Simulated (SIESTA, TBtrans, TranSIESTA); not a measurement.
# Green-function transport: 11 atomic layers of ZnS(001), S-terminated, between Pt(100) leads (relaxed at zero bias, lead layers held), part 2 of 4

A study of how the conductance of 11 atomic layers of ZnS(001), S-terminated, between Pt(100) leads (relaxed at zero bias, lead layers held) changes with the level of theory. The current runs along the third cell vector; the first and last atoms are layers of the leads.

SIESTA 5.4.2, TranSIESTA 5.4.2 and TBtrans 5.4.2; PBE, numerical atomic orbitals (DZP), PseudoDojo norm-conserving files converted to PSML; other levels are named step by step (the session's first sound run).

So far. Step 2 (Relaxing the channel): The path lists 6 of the run's 7 geometries; the energy of the last one is missing from the table. From the first geometry to the last the energy changes by -0.229 eV. Step 3 (The electrode): SIESTA lists orbital radii in bohr. The longest on the lead's atoms, 6.39 bohr, is 3.38 Å, so two such orbitals overlap up to 6.77 Å; the nearest atoms of layers two apart are 10.12 Å apart. The projectors of the pseudopotentials let the Hamiltonian reach a little farther than the overlap.

## 4. The junction at zero bias

This step: PBE, numerical atomic orbitals (DZP), PseudoDojo norm-conserving files converted to PSML; open system by non-equilibrium Green functions (TranSIESTA 5.4.2).

System of this step: 11 atomic layers of ZnS(001), S-terminated, between Pt(100) leads as built, then relaxed. The cell holds 37 atoms: 26 Pt, 6 S and 5 Zn. Its edges and angles: a = 3.970 Å, b = 3.970 Å, c = 40.082 Å, α = 90.0°, β = 90.0°, γ = 90.0°. Regions: left electrode layer, 8 atoms (8 Pt); scattering region, 21 atoms (10 Pt, 6 S and 5 Zn); right electrode layer, 8 atoms (8 Pt). The structure's axis is c.

The scattering region is made self-consistent with the leads attached; the density comes from a contour in the complex plane, and the charge is free to flow in or out.

The input, DEV.fdf:

```
SystemLabel DEV
NumberOfAtoms 37
NumberOfSpecies 3
%block ChemicalSpeciesLabel
  1 78 Pt
  2 16 S
  3 30 Zn
%endblock ChemicalSpeciesLabel
LatticeConstant 1.0 Ang
%block LatticeVectors
  3.970000 0.000000 0.000000
  0.000000 3.970000 0.000000
  0.000000 0.000000 40.081613
%endblock LatticeVectors
AtomicCoordinatesFormat Ang
%block AtomicCoordinatesAndAtomicSpecies
  0.000000 0.000000 0.992500 1
  1.985000 1.985000 0.992500 1
  1.985000 0.000000 2.977500 1
  0.000000 1.985000 2.977500 1
  0.000000 0.000000 4.962500 1
  1.985000 1.985000 4.962500 1
  1.985000 0.000000 6.947500 1
  0.000000 1.985000 6.947500 1
  -0.000000 -0.000000 8.958185 1
  1.985000 1.985000 8.874546 1
  1.985000 0.000000 10.832154 1
  -0.000000 1.985000 11.058549 1
  0.000000 -0.000000 12.471814 2
  1.985000 -0.000000 13.778493 3
  1.985000 1.985000 15.090525 2
  -0.000000 1.985000 16.408173 3
  -0.000000 0.000000 17.726401 2
  1.985000 -0.000000 19.048054 3
  1.985000 1.985000 20.369788 2
  0.000000 1.985000 21.688224 3
  0.000000 -0.000000 23.005889 2
  1.985000 0.000000 24.319309 3
  1.985000 1.985000 25.626265 2
  1.985000 0.000000 27.270520 1
  -0.000000 1.985000 27.039952 1
  -0.000000 0.000000 29.232923 1
  1.985000 1.985000 29.146361 1
  1.985000 0.000000 31.153056 1
  -0.000000 1.985000 31.172424 1
  0.000000 0.000000 33.134113 1
  1.985000 1.985000 33.134113 1
  1.985000 0.000000 35.119113 1
  0.000000 1.985000 35.119113 1
  0.000000 0.000000 37.104113 1
  1.985000 1.985000 37.104113 1
  1.985000 0.000000 39.089113 1
  0.000000 1.985000 39.089113 1
%endblock AtomicCoordinatesAndAtomicSpecies
XC.Functional GGA
XC.Authors PBE
PAO.BasisSize DZP
PAO.EnergyShift 0.01 Ry
PAO.SplitNorm 0.15
Mesh.Cutoff 300 Ry
ElectronicTemperature 300 K
Spin non-polarized
MaxSCFIterations 200
SCF.MustConverge true
SCF.DM.Tolerance 0.002
SCF.H.Tolerance 0.03 eV
TS.SCF.DM.Tolerance 0.0001
TS.SCF.H.Tolerance 2.205e-04 Ry
SCF.Mixer.Method Pulay
SCF.Mixer.Weight 0.05
SCF.Mixer.History 10
WriteMullikenPop 1
%block kgrid.MonkhorstPack
  8 0 0 0.0
  0 8 0 0.0
  0 0 2 0.0
%endblock kgrid.MonkhorstPack
%block TS.Elecs
  Left
  Right
%endblock TS.Elecs
%block TS.Elec.Left
  HS ELEC.TSHS
  DM-init bulk
  chemical-potential Left
  semi-inf-direction -A3
  electrode-position 1
  bulk true
  Eta 0.0001 eV
  Out-of-core false
  tbt.Out-of-core false
%endblock TS.Elec.Left
%block TS.Elec.Right
  HS ELEC.TSHS
  DM-init bulk
  chemical-potential Right
  semi-inf-direction +A3
  electrode-position end -1
  bulk true
  Eta 0.0001 eV
  Out-of-core false
  tbt.Out-of-core false
%endblock TS.Elec.Right
%block TS.ChemPots
  Left
  Right
%endblock TS.ChemPots
%block TS.ChemPot.Left
  mu V/2
  contour.eq
    begin
      C-Left
      T-Left
    end
%endblock TS.ChemPot.Left
%block TS.Contour.C-Left
  part circle
  from -150.0 eV + V/2 to -10 kT + V/2
  points 40
  method g-legendre
%endblock TS.Contour.C-Left
%block TS.Contour.T-Left
  part tail
  from prev to inf
  points 10
  method g-fermi
%endblock TS.Contour.T-Left
%block TS.ChemPot.Right
  mu -V/2
  contour.eq
    begin
      C-Right
      T-Right
    end
%endblock TS.ChemPot.Right
%block TS.Contour.C-Right
  part circle
  from -150.0 eV - V/2 to -10 kT - V/2
  points 40
  method g-legendre
%endblock TS.Contour.C-Right
%block TS.Contour.T-Right
  part tail
  from prev to inf
  points 10
  method g-fermi
%endblock TS.Contour.T-Right
TS.Elecs.Neglect.Principal true
TS.Contours.Eq.Pole 2.5 eV
%block TS.Contours.nEq
  neq
%endblock TS.Contours.nEq
%block TS.Contour.nEq.neq
  part line
  from -|V|/2 - 5 kT to |V|/2 + 5 kT
  delta 0.02 eV
  method mid-rule
%endblock TS.Contour.nEq.neq
Diag.ParallelOverK true
SaveElectrostaticPotential true
DM.UseSaveDM true
SolutionMethod transiesta
TS.Voltage 0 eV
TS.SCF.dQ.Converge false
TS.Contours.nEq.Eta 0.005 eV
```

Run with:

```console
> OMP_NUM_THREADS=1 mpirun -n 4 siesta DEV.fdf > dzp.scf0.out
```

Output:

```text
[set-up: chosen lines alone; mixer, timer, moment and ruler lines and repeats of a warning are left out throughout]
                           *  WELCOME TO SIESTA  *
reinit: Reading from file DEV.fdf
reinit: System Label: DEV
Semicore shell(s) with  8 electrons included in the valence for Pt
Semicore shell(s) with  8 electrons included in the valence for Zn
# WARNING: This information might be incomplete!
siesta: System type = bulk
initatomlists: Number of atoms, orbitals, and projectors:     37   667  1030
redata: Spin configuration                          = none
redata: Mesh Cutoff                                 =   300.0000 Ry
redata: Max. number of SCF Iter                     =      200
Total number of electrons:   604.000000
siesta: k-grid: Number of k-points = 77
Electrode: Left has very few k-points in the semi-infinite direction, at least 20 is recommended.
ts: Voltage                                         =    0.0000 Volts
ts: Electronic temperature                          =  300.000000 K
ts: Solution method                                 =    BTD
ts:           >> Electrodes <<
ts: >> Left
ts:   Semi-infinite direction for electrode         = negative wrt. E3
ts:   Chemical shift                                =    0.000000 eV
ts:   Electronic temperature                        =  300.000000 K
ts:   Bulk H, S in electrode region                 =    T
ts: >> Right
ts:   Semi-infinite direction for electrode         = positive wrt. E3
ts:   Chemical shift                                =    0.000000 eV
ts:   Electronic temperature                        =  300.000000 K
ts:   Bulk H, S in electrode region                 =    T
ts:            >> Residual contour <<
ts:    Number of poles                              =   16
ts:          >> Equilibrium contour <<
 Left principal cell is perfect!
 Right principal cell is perfect!
Attempting to read DM, EDM from TSDE file... Failed...
Attempting to read DM from file... Failed...
transiesta: Initialization run using siesta
InitMesh: MESH = 48 x 48 x 432 = 995328
InitMesh: Mesh cutoff (required, used) =   300.000   321.055 Ry
[...]
iscf     Eharris(eV)        E_KS(eV)     FreeEng(eV)     dDmax    Ef(eV) dHmax(eV)
   scf:    1  -121978.101109  -122384.938249  -122385.040208  1.093454  0.414947 86.191740
   scf:    2  -100294.799688  -115398.805912  -115398.919074  0.852967  2.233689**********
   scf:    3  -124319.657182  -122184.318375  -122184.413212  0.784676  0.354118223.920502
   scf:    4  -122415.125471  -122313.366597  -122313.456523  0.092730  0.213216181.988831
   scf:    5  -121991.275734  -122252.385706  -122252.476721  0.175014  0.178237209.681813
   scf:    6  -122564.668095  -122517.679052  -122517.777132  0.212684 -0.035435 48.590891
   scf:    7  -122508.994013  -122533.124093  -122533.227828  0.256163 -0.776894 75.919277
   scf:    8  -122487.858541  -122524.794281  -122524.902539  0.096216 -1.043784115.017443
   scf:    9  -122077.454476  -122358.525476  -122358.632765  0.261993 -1.780064182.531409
   scf:   10  -122601.386703  -122520.578324  -122520.693176  0.151962 -1.797477 56.335597
   scf:   11  -122622.935342  -122591.079725  -122591.193027  0.111113 -2.077733 14.887481
   scf:   12  -122573.377933  -122585.748565  -122585.863099  0.056602 -2.354451 33.783182
[... 48 further cycles ...]
ts-scf:   19  -142228.726422  -142228.540970  -142228.540970  0.001671 -2.750331  0.219020
ts-q:         D        E1        C1        E2        C2         dQ
ts-q:   314.736   142.615     1.284   142.615     1.360 -0.427E-02
ts-scf:   20  -142229.522046  -142229.033415  -142229.033415  0.006128 -2.750331  0.363862
ts-q:   314.742   142.615     1.285   142.615     1.367  0.818E-02
ts-scf:   21  -142229.451996  -142229.238968  -142229.238968  0.002388 -2.750331  0.021370
ts-q:   314.737   142.615     1.284   142.615     1.366  0.241E-02
ts-scf:   22  -142229.408943  -142229.326424  -142229.326424  0.002265 -2.750331  0.175393
ts-q:   314.740   142.615     1.284   142.615     1.369  0.809E-02
ts-scf:   23  -142229.495217  -142229.408892  -142229.408892  0.001055 -2.750331  0.010406
ts-q:   314.740   142.615     1.284   142.615     1.369  0.863E-02
ts-scf:   24  -142229.480758  -142229.444619  -142229.444619  0.000524 -2.750331  0.007354
ts-q:   314.740   142.615     1.284   142.615     1.370  0.885E-02
ts-scf:   25  -142229.440416  -142229.442434  -142229.442434  0.000234 -2.750331  0.003731
ts-q:   314.740   142.615     1.284   142.615     1.370  0.891E-02
ts-scf:   26  -142229.443788  -142229.443086  -142229.443086  0.000261 -2.750331  0.003904
ts-q:   314.740   142.615     1.284   142.615     1.369  0.895E-02
ts-scf:   27  -142229.425296  -142229.434179  -142229.434179  0.000575 -2.750331  0.009116
ts-q:   314.740   142.615     1.284   142.615     1.369  0.883E-02
ts-scf:   28  -142229.394649  -142229.414459  -142229.414459  0.000114 -2.750331  0.003467
ts-q:   314.740   142.615     1.284   142.615     1.369  0.882E-02
ts-scf:   29  -142229.416846  -142229.415656  -142229.415656  0.000049 -2.750331  0.003509
ts-q:   314.740   142.615     1.284   142.615     1.369  0.875E-02
ts-scf:   30  -142229.394948  -142229.405329  -142229.405329  0.000053 -2.750331  0.000806
SCF Convergence by DM+H criterion
max |DM_out - DM_in|         :     0.0000532093
max |H_out - H_in|      (eV) :     0.0008064596
     Q(TS) - Q(dev)          :     0.0087509821
SCF cycle converged after 30 iterations
[...]
siesta: E_KS(eV) =          -122599.1291
[...]
Max    3.175878    constrained
[...]
Max    3.175878    constrained
[...]
transiesta: Charge distribution, target =    604.00000
Total charge                  [Q]  :    604.00875
Device                        [D]  :    314.74042
Left                          [E1] :   142.61487
Left                 / device [C1] :     1.28424
Right                         [E2] :   142.61487
Right                / device [C2] :     1.36922
Other                         [O]  :      1.38513
Excess charge                [dQ]  :  8.75098E-03
[...]
siesta: Final energy (eV):
siesta:  Band Struct. =  -20297.038531
siesta:       Kinetic =   39590.025647
siesta:       Hartree =  141918.312084
siesta:         Edftu =       0.000000
siesta:       Eso     =       0.000000
siesta:    Ext. field =       0.000000
siesta:         Exch. =  -19157.929374
siesta:         Corr. =   -1226.283642
siesta:     Bulk bias =       0.000000
siesta:   Exch.-corr. =  -20384.213016
siesta:  Ion-electron = -327729.033923
siesta:       Ion-ion =   44005.780148
siesta:       Ekinion =       0.000000
siesta: D3 dispersion =       0.000000
siesta:         Total = -122599.129060
ts:         E-dN  =       0.000000
ts:     Band Stru =  -10765.100821
ts:       Kinetic =   23406.755244
ts:      Ion-elec = -331176.039789
ts:         Total = -142229.405329
siesta:         Fermi =      -2.750331
[...]
WARNING: BASIS_ENTHALPY and BASIS_HARRIS_ENTHALPY files are deprecated. They will be removed in future releases.
[...]
Job completed
Job completed
```

Wall time 65 min (4 MPI ranks of Arm Neoverse V1, shared host); peak memory 1.4 GiB.

This step gave:

* orbitals: 667
* excess charge of the open region: 0.00875 e

The open region is not held to a fixed charge; it ends 0.0088 electron over neutrality, which is small.

## 5. T(E) at 0 V

This step: PBE, numerical atomic orbitals (DZP), PseudoDojo norm-conserving files converted to PSML; open system by non-equilibrium Green functions (TBtrans 5.4.2).

With the Hamiltonian fixed, the transmission follows on an energy grid along the real axis; no further self-consistency is needed.

The input, TBT.fdf:

```
TS.Voltage 0 eV
%block TBT.k
  14 0 0 0.0
  0 14 0 0.0
  0 0 1 0.0
%endblock TBT.k
%block TBT.Contour.line
  from -0.62 eV to 0.62 eV
  delta 0.04 eV
  method mid-rule
%endblock TBT.Contour.line
TBT.T.Bulk true
TBT.DOS.Gf true
TBT.T.Eig 0
TBT.Elecs.Eta 0.0001 eV
%include DEV.fdf
```

Run with:

```console
> OMP_NUM_THREADS=1 mpirun -n 4 tbtrans TBT.fdf > dzp.tbt0.out
```

Output:

```text
[set-up: chosen lines alone; mixer, timer, moment and ruler lines and repeats of a warning are left out throughout]
                           *  WELCOME TO TBtrans  *
reinit: Reading from file TBT.fdf
reinit: System Label: DEV
tbt: Number of transport k-points = 100
tbt: Electronic temperature (reference)             =  300.0000 K
tbt: No applied bias
tbt:           >> Electrodes <<
tbt: >> Left
tbt:   Chemical shift                               =    0.000000 eV
tbt:   Electronic temperature                       =  300.000000 K
tbt:   Electrode self-energy imaginary Eta          =  0.1000E-03 eV
tbt: >> Right
tbt:   Chemical shift                               =    0.000000 eV
tbt:   Electronic temperature                       =  300.000000 K
tbt:   Electrode self-energy imaginary Eta          =  0.1000E-03 eV
ts:              >> TBtrans contour <<
 Left principal cell is perfect!
 Right principal cell is perfect!
Region (21): [A]-device
  [ 9 -- 29 ]
  [ 1 -- 8 ]
  [ 9 -- 14 ]
  [ 30 -- 37 ]
  [ 23 -- 29 ]
Region (5): [TRI] device region
tbt: [memory] sum of electrode and sparse: 12.445 MB
tbt: Estimated file size of DEV.TBT.nc: 7.933 MB
[...]
Currents (ensure entire Fermi function window):
Left -> Right, V [V] / I [A]:  0.00000     V /  0.00000     A
Left -> Right, V [V] / P [W]:  0.00000     V /  0.00000     W
```

It took 5.9 min on 4 MPI ranks; peak memory 0.23 GiB.

This step gave:

```
transmission at the Fermi level : 0.002370
open channels of the lead       : 4.118
conductance                     : 0.002630 G₀
conductance per area            : 1.29e12 S/m²
```

One spin. Table of transmission by energy, zero at the Fermi level:

| energy (eV) | transmission |
| --- | --- |
| -0.600 | 0.00110 |
| -0.560 | 0.00112 |
| -0.520 | 0.00112 |
| -0.480 | 0.00115 |
| -0.440 | 0.00120 |
| -0.400 | 0.00125 |
| -0.360 | 0.00130 |
| -0.320 | 0.00134 |
| -0.280 | 0.00141 |
| -0.240 | 0.00154 |
| -0.200 | 0.00175 |
| -0.160 | 0.00168 |
| -0.120 | 0.00204 |
| -0.080 | 0.00240 |
| -0.040 | 0.00201 |
| 0.000 | 0.00237 |
| 0.040 | 0.00288 |
| 0.080 | 0.00453 |
| 0.120 | 0.00628 |
| 0.160 | 0.00681 |
| 0.200 | 0.00397 |
| 0.240 | 0.0241 |
| 0.280 | 0.00627 |
| 0.320 | 0.00605 |
| 0.360 | 0.00388 |
| 0.400 | 0.00269 |
| 0.440 | 0.00862 |
| 0.480 | 0.00522 |
| 0.520 | 0.00480 |
| 0.560 | 0.00545 |
| 0.600 | 0.00632 |

At the mean Fermi level; k in fractions of b1, b2. Transmission by k, the first 40 of 100 rows:

| k1 | k2 | weight | t |
| --- | --- | --- | --- |
| -0.4286 | 0 | 0.0102 | 2.41e-4 |
| -0.3571 | 0 | 0.0102 | 4.83e-4 |
| -0.2857 | 0 | 0.0102 | 0.001149 |
| -0.2143 | 0 | 0.0102 | 4.04e-4 |
| -0.1429 | 0 | 0.0102 | 0.02401 |
| -0.07143 | 0 | 0.0102 | 0.05352 |
| 0 | 0 | 0.005102 | 0.05583 |
| 0.5 | 0 | 0.005102 | 1.97e-4 |
| -0.4286 | 0.07143 | 0.0102 | 2.75e-4 |
| -0.3571 | 0.07143 | 0.0102 | 2.53e-4 |
| -0.2857 | 0.07143 | 0.0102 | 4.38e-4 |
| -0.2143 | 0.07143 | 0.0102 | 9.15e-4 |
| -0.1429 | 0.07143 | 0.0102 | 7.38e-4 |
| -0.07143 | 0.07143 | 0.0102 | 0.01272 |
| 0 | 0.07143 | 0.0102 | 0.05551 |
| 0.07143 | 0.07143 | 0.0102 | 0.01272 |
| 0.1429 | 0.07143 | 0.0102 | 7.38e-4 |
| 0.2143 | 0.07143 | 0.0102 | 9.15e-4 |
| 0.2857 | 0.07143 | 0.0102 | 4.38e-4 |
| 0.3571 | 0.07143 | 0.0102 | 2.53e-4 |
| 0.4286 | 0.07143 | 0.0102 | 2.75e-4 |
| 0.5 | 0.07143 | 0.0102 | 3.58e-4 |
| -0.4286 | 0.1429 | 0.0102 | 2.91e-5 |
| -0.3571 | 0.1429 | 0.0102 | 2.49e-5 |
| -0.2857 | 0.1429 | 0.0102 | 1.02e-4 |
| -0.2143 | 0.1429 | 0.0102 | 1.29e-4 |
| -0.1429 | 0.1429 | 0.0102 | 4.62e-4 |
| -0.07143 | 0.1429 | 0.0102 | 5.44e-4 |
| 0 | 0.1429 | 0.0102 | 0.02328 |
| 0.07143 | 0.1429 | 0.0102 | 5.44e-4 |
| 0.1429 | 0.1429 | 0.0102 | 4.62e-4 |
| 0.2143 | 0.1429 | 0.0102 | 1.29e-4 |
| 0.2857 | 0.1429 | 0.0102 | 1.02e-4 |
| 0.3571 | 0.1429 | 0.0102 | 2.49e-5 |
| 0.4286 | 0.1429 | 0.0102 | 2.91e-5 |
| 0.5 | 0.1429 | 0.0102 | 4.26e-5 |
| -0.4286 | 0.2143 | 0.0102 | 1.76e-5 |
| -0.3571 | 0.2143 | 0.0102 | 3.07e-5 |
| -0.2857 | 0.2143 | 0.0102 | 9.07e-5 |
| -0.2143 | 0.2143 | 0.0102 | 1.93e-4 |

Mulliken DOS an atom, one spin over height of the atomic layer and energy from the Fermi level.

Ten even steps from '_' (0.00 states/eV) to '@' (1.22 states/eV), each cell a mean:
```
::----__________________........
..::::__________________::::....
..::::__________________::::....
::::..__________________..::::..
--::..__________________..::::##
==--::__________________::--====
====::__________________::====++
++==::__________________::====++
%%++::__________________::++**##
%%++::__________________::++**%%
##++..__________________::++##%%
%%++..__________________::++##@@
%%**..__________________..**##@@
@@**..__________________..**%%@@
@@**..__________________..**%%@@
%%++..__________________..++##%%
##++..__________________..++####
##==..__________________..==****
**==..__________________..==**++
**==..__________________..==**++
**==..__________________..==**++
**==..__________________..==**++
```
Columns: height of the atomic layer (Å) from 8.92 to 31.2 (not evenly spaced); rows upwards: energy from the Fermi level (eV) from -0.6 to 0.6.

One spin. Open channels of the lead against energy, zero at the Fermi level:

| energy (eV) | open channels of the lead |
| --- | --- |
| -0.600 | 4.26 |
| -0.560 | 4.46 |
| -0.480 | 4.26 |
| -0.440 | 4.26 |
| -0.360 | 4.38 |
| -0.320 | 4.53 |
| -0.240 | 4.79 |
| -0.200 | 5.02 |
| -0.160 | 4.99 |
| -0.080 | 4.75 |
| -0.040 | 4.44 |
| 0.000 | 4.12 |
| 0.040 | 3.74 |
| 0.080 | 3.53 |
| 0.160 | 2.80 |
| 0.200 | 2.47 |
| 0.240 | 2.45 |
| 0.320 | 2.37 |
| 0.360 | 1.88 |
| 0.440 | 1.87 |
| 0.480 | 1.58 |
| 0.560 | 1.58 |
| 0.600 | 1.62 |

One spin; device region. Table of density of states, device by energy, zero at the Fermi level; read off at these points:

| energy (eV) | density of states, device (states/eV) |
| --- | --- |
| -0.600 | 7.20 |
| -0.560 | 7.09 |
| -0.480 | 7.31 |
| -0.440 | 7.40 |
| -0.360 | 7.88 |
| -0.320 | 8.38 |
| -0.240 | 9.78 |
| -0.200 | 10.7 |
| -0.160 | 10.4 |
| -0.080 | 10.2 |
| -0.040 | 9.34 |
| 0.000 | 10.2 |
| 0.040 | 8.64 |
| 0.080 | 9.15 |
| 0.120 | 9.57 |
| 0.160 | 7.64 |
| 0.200 | 6.32 |
| 0.240 | 6.87 |
| 0.320 | 5.48 |
| 0.360 | 5.49 |
| 0.440 | 2.91 |
| 0.480 | 3.20 |
| 0.560 | 2.59 |
| 0.600 | 3.39 |

The conductance is 0.00263 G0. That is a thermal mean; T at the Fermi level itself gives 0.00237 G0, and T(E) is not smooth near it. By hand: With G0 = 2e²/h = 77.48 µS, G = 0.00263 × 77.48 µS = 0.204 µS, a resistance of 4.91 MΩ a cell. Per area that is a resistance of 0.773 Ω µm². The largest transmission lies at normal incidence, 0.056.

## 6. Self-consistent junction, 0 V, case periodic cell

This step: PBE, numerical atomic orbitals (DZP), PseudoDojo norm-conserving files converted to PSML; periodic run of the junction (SIESTA 5.4.2).

Changed here: periodic cell. A periodic run needs no contour and no self-energies in its cycle; at zero bias it agrees with the open one where the leads screen well.

DEV.fdf: that of step 4 with these lines changed.

```diff
@@ -64,6 +64,4 @@
 SCF.MustConverge true
-SCF.DM.Tolerance 0.002
-SCF.H.Tolerance 0.03 eV
-TS.SCF.DM.Tolerance 0.0001
-TS.SCF.H.Tolerance 2.205e-04 Ry
+SCF.DM.Tolerance 0.0001
+SCF.H.Tolerance 0.001 eV
 SCF.Mixer.Method Pulay
@@ -161,5 +159,3 @@
 DM.UseSaveDM true
-SolutionMethod transiesta
-TS.Voltage 0 eV
-TS.SCF.dQ.Converge false
-TS.Contours.nEq.Eta 0.005 eV
+SolutionMethod diagon
+TS.HS.Save true
```

Run with:

```console
> OMP_NUM_THREADS=1 mpirun -n 4 siesta DEV.fdf > periodic.scf0.out
```

Output:

```text
[...]
initatomlists: Number of atoms, orbitals, and projectors:     37   667  1030
siesta: k-grid: Number of k-points = 77
Attempting to read DM from file... Failed...
InitMesh: MESH = 48 x 48 x 432 = 995328
[...]
iscf     Eharris(eV)        E_KS(eV)     FreeEng(eV)     dDmax    Ef(eV) dHmax(eV)
[...]
scf:   34  -122600.412153  -122600.412153  -122600.534409  0.000015 -1.963527  0.004164
   scf:   35  -122600.412136  -122600.412145  -122600.534411  0.000152 -1.963904  0.002614
   scf:   36  -122600.412145  -122600.412145  -122600.534411  0.000018 -1.963938  0.001761
   scf:   37  -122600.412151  -122600.412148  -122600.534411  0.000040 -1.963839  0.000868
[...]
SCF Convergence by DM+H criterion
max |DM_out - DM_in|         :     0.0000403577
max |H_out - H_in|      (eV) :     0.0008684767
SCF cycle converged after 37 iterations
siesta:         Total = -122600.412148
siesta:         Fermi =      -1.963839
Job completed
```

Elapsed: 18 min, on 4 MPI ranks; peak memory 1.4 GiB.

Counted from each run's Fermi level, the end layer's on-site energies lie 0.0087 eV from those of the bulk electrode, a small step on average.

[end of part 2 of 4]

[Logs are printed without paths, hosts, clocks, repeated set-up lines and the standing remarks that a program may print on its own settings, such as how far it seeks lower states.]

[Hosts, paths, dates, database ids (printed as entryN), source tags and the programs' standing remarks are cut or masked in the printed files.]

[The hand estimate by Mott's formula is printed only where it lies within 25 % of the full integral.]
